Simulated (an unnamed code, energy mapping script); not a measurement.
# YNiO2 in the infinite layer structure: energy mapping under HSE06

Wanted: the magnetic order of YNiO2 in the infinite layer structure, its couplings and an estimate of its ordering temperature, by HSE06.

Main program and level: unnamed code; HSE06; plane waves, collinear spin, no spin–orbit coupling.

This is a report of a sequence of runs, with most program output left out.

## 1. Set-up

The structure is tetragonal, space group P4/mmm (No. 123). The conventional cell has a = 3.916 Å, b = 3.916 Å, c = 3.112 Å, α = 90.00°, β = 90.00°, γ = 90.00°. Y has 8 O at 2.50 Å nearest. Ni has 4 O at 1.96 Å nearest. Nearest to O lie 2 Ni at 1.96 Å and 4 Y at 2.50 Å. infinite layer prototype, lattice guessed from radii. Farther neighbours and most contacts between anions are not listed.

Coordinates:

```cif
data_structure
_symmetry_space_group_name_H-M 'P 1'
_symmetry_Int_Tables_number 1
_cell_length_a 3.9163
_cell_length_b 3.9163
_cell_length_c 3.1121
_cell_angle_alpha 90.000
_cell_angle_beta 90.000
_cell_angle_gamma 90.000
_cell_volume 47.73
loop_
_atom_site_label
_atom_site_type_symbol
_atom_site_fract_x
_atom_site_fract_y
_atom_site_fract_z
_atom_site_occupancy
Y1 Y 0.50000 0.50000 0.50000 1
Ni2 Ni 0.00000 0.00000 0.00000 1
O3 O 0.50000 0.00000 0.00000 1
O4 O 0.00000 0.50000 0.00000 1
```

This cell was built for the study (infinite layer prototype, lattice guessed from radii), not taken from an experiment; the compound need not form in this structure.

The cell was relaxed beforehand in the unnamed code under PBE with U = 4.8 eV on Ni d, ortho-atomic projectors, from parallel moments.

Exact exchange localises the open shell without a U to choose, and it is dear.

## 2. Order 1: parallel, cell A of 8 atoms

Each cell gets its own parallel run on the same mesh, so that most of the mesh error cancels in the differences.

Contents of input.yaml:

```yaml
crystal:
  lattice:
    - [3.916257808, 0.0, 0.0]
    - [0.0, 3.916257808, 3.112113969]
    - [0.0, -3.916257808, 3.112113969]
  atoms:
    - { symbol: "Y", position: [0.5, 0.5, 0.0] }
    - { symbol: "Y", position: [0.5, 0.0, 0.5] }
    - { symbol: Ni, position: [0.0, 0.0, 0.0], spin: 2.0 }
    - { symbol: Ni, position: [0.0, 0.5, 0.5], spin: 2.0 }
    - { symbol: O, position: [0.5, 0.0, 0.0] }
    - { symbol: O, position: [0.5, 0.5, 0.5] }
    - { symbol: O, position: [0.0, 0.25, 0.75] }
    - { symbol: O, position: [0.0, 0.75, 0.25] }
magnetization:
  spin_polarized: true
kpoints:
  mp_grid: { grid: [5, 4, 4] }
hamiltonian:
  xc: hse06
scf:
  occupations: { method: fermi_dirac, width: 0.05 }
output:
  eigenvalues: true
```

Started as:

```sh
dft run input.yaml --threads 4 --pin off --max-ram 8192MiB --backend cpu --events-out ev --progress --plain --runs-dir out
```

Elapsed: 3 min, on 4 threads of Arm Neoverse V2, shared host; peak memory 2.5 GiB; 11 min of CPU time.

Spin moment in the sphere by atom:

```
atom  spin moment in the sphere (μB)
  Y1                          -0.014
  Y2                          -0.014
 Ni3                           0.961
 Ni4                           0.961
  O5                           0.040
  O6                           0.040
  O7                           0.041
  O8                           0.041
```

The run ends ferromagnetic.

## 3. Run 2 (compensated +−; cell A, 8 atoms)

This order reverses 2 of the 2 neighbours at 3.11 Å and 2 of the 4 neighbours at 3.92 Å, counted for an average magnetic atom.

Changes to input.yaml since step 2:

```diff
@@ -9,3 +9,3 @@
     - { symbol: Ni, position: [0.0, 0.0, 0.0], spin: 2.0 }
-    - { symbol: Ni, position: [0.0, 0.5, 0.5], spin: 2.0 }
+    - { symbol: Ni, position: [0.0, 0.5, 0.5], spin: -2.0 }
     - { symbol: O, position: [0.5, 0.0, 0.0] }
```

The job ended after 86 s (4 threads; peak memory 2.6 GiB; 5.3 min of CPU time).

Spin moment in the sphere by atom:

```
atom  spin moment in the sphere (μB)
  Y1                            0.00
  Y2                            0.00
 Ni3                            1.04
 Ni4                           -1.04
  O5                            0.06
  O6                           -0.06
  O7                            0.00
  O8                            0.00
```

The run ends antiferromagnetic, 42.66 meV a magnetic atom below the parallel order of its cell (energies taken at zero occupation width, not the printed F).

## 4. Order 3: parallel, cell B of 8 atoms

The parallel order again, as the reference for this cell.

This run holds the same structure in another cell (a 3.916 → 3.112 Å, b 5.002 → 5.538 Å, c 5.002 → 5.538 Å, α 103.1 → 90.0°).

Contents of input.yaml:

```yaml
crystal:
  lattice:
    - [0.0, 0.0, -3.112113969]
    - [3.916257808, 3.916257808, 0.0]
    - [3.916257808, -3.916257808, 0.0]
  atoms:
    - { symbol: "Y", position: [0.5, 0.5, 0.0] }
    - { symbol: "Y", position: [0.5, 0.0, 0.5] }
    - { symbol: Ni, position: [0.0, 0.0, 0.0], spin: 2.0 }
    - { symbol: Ni, position: [0.0, 0.5, 0.5], spin: 2.0 }
    - { symbol: O, position: [0.0, 0.25, 0.25] }
    - { symbol: O, position: [0.0, 0.75, 0.75] }
    - { symbol: O, position: [0.0, 0.25, 0.75] }
    - { symbol: O, position: [0.0, 0.75, 0.25] }
magnetization:
  spin_polarized: true
kpoints:
  mp_grid: { grid: [6, 4, 4] }
hamiltonian:
  xc: hse06
scf:
  occupations: { method: fermi_dirac, width: 0.05 }
output:
  eigenvalues: true
```

It took 3.5 min on 4 threads; peak memory 3 GiB; 13 min of CPU time.

The run ends ferromagnetic. For each magnetic atom its energy differs from the parallel run of the first cell by 3.21 meV, an error that one common reference would have brought in.

## 5. Compensated +− start in cell B (8 atoms)

This order reverses 0 of the 2 neighbours at 3.11 Å and 4 of the 4 neighbours at 3.92 Å, counted for an average magnetic atom.

Changes to input.yaml since step 4:

```diff
@@ -9,3 +9,3 @@
     - { symbol: Ni, position: [0.0, 0.0, 0.0], spin: 2.0 }
-    - { symbol: Ni, position: [0.0, 0.5, 0.5], spin: 2.0 }
+    - { symbol: Ni, position: [0.0, 0.5, 0.5], spin: -2.0 }
     - { symbol: O, position: [0.0, 0.25, 0.25] }
```

Elapsed: 3.4 min, on 4 threads; peak memory 2.9 GiB.

The run ends ferrimagnetic, 81.45 meV a magnetic atom below the parallel order of its cell (energies taken at zero occupation width, not the printed F).

## 6. The fit

Each energy difference is a sum of couplings weighted by the pairs that the order reverses. A few near shells are fitted to the differences by least squares. Energies are those extrapolated to zero occupation width, not the free energies F.

Energies from the parallel order of the same cell:

```
                   order  atoms  energy (meV a magnetic atom)  moments (μB)  moments kept as typed  opposed neighbours at 3.11, 3.92 Å
      parallel in cell A      8                          0.00          0.96                    yes                                0, 0
compensated +− in cell A      8                        -42.66          1.04                    yes                                2, 2
      parallel in cell B      8                          0.00          0.96                    yes                                0, 0
compensated +− in cell B      8                        -81.45  0.96 to 1.20                    yes                                0, 4
```

Couplings from the energies, with E = −Σ J e·e over ordered pairs:

```
 pair  distance (Å)  neighbours  J (meV)
Ni–Ni          3.11           2   -0.483
Ni–Ni          3.92           4    -10.2
```

These orders cannot tell some unfitted shells from fitted ones: the value at 3.11 Å holds J(3.11) + 2 J(5.54) and the value at 3.92 Å holds J(3.92) + 2 J(5.00); other unfitted shells add to the values wholly or in part. No temperature is drawn.

Limits of this fit: moments change by up to 25 % between orders; some orders are gapless and others have a gap; open shells started apart.

## 7. Beside the first set of runs

The first set of orders, under PBE+U (6 eV), took 2 min of CPU time summed over its finished orders (seed run apart), these 43 min.

```
        quantity  this set  first set
J at 3.11 Å, meV    -0.483       6.06
J at 3.92 Å, meV     -10.2       1.91
```

The coupling that led in the first set goes from 6.06 to -0.483 meV.

## 8. Summary of results

| Property | Result |
| --- | --- |
| lowest order tried | compensated +− in cell B |
| largest fitted value (a combination of shells), Ni–Ni at 3.92 Å | -10.2 meV |

What this shows: Of the orders tried, YNiO2 in the infinite layer structure prefers the order “compensated +− in cell B” under HSE06, with 0 of 2 neighbours at 3.11 Å and 4 of 4 neighbours at 3.92 Å opposed. Orders that were not tried, spirals among them, may lie lower. The coupling at 3.92 Å is -5.3 times that of the first set, at 21 times the CPU time. The largest fitted value is -10 meV, at 3.92 Å. It is a combination of shells that these orders cannot split, so neither its size nor its sign can be laid on that pair alone. The orders also reverse pairs at 5.00 and 5.54 Å, which are not fitted, so the fitted values hold their part too. No fitted order reverses the pairs at 6.22 and 6.35 Å, so their coupling is unknown and is set to zero in the model. 2 energy differences fix 2 couplings with none to spare, so the fit tests nothing. In the fitted orders moments change by up to 25 % against the parallel run of the same cell, so a model of fixed spins is doubtful here. With a near shell that the orders cannot separate, no temperature is given. The fit is in doubt: some orders are gapless and others have a gap and open shells started apart. The couplings are then rough, the small ones most of all. The cell was built from a prototype and relaxed; a distortion that needs a larger cell, or another structure that the compound may prefer, is not captured.

[Logs and program files are shortened in this print: banners, set-up blocks, solver, clock and traceback lines can be left out without a mark of their own.]

[Logs are printed without paths, hosts, clocks, repeated set-up lines and the standing remarks that a program may print on its own settings, such as how far it seeks lower states.]

[Hosts, paths, dates, database ids (printed as entryN), source tags and the programs' standing remarks are cut or masked in the printed files.]

[Where a cell is said to come from a database of computed structures, the database is the Materials Project.]
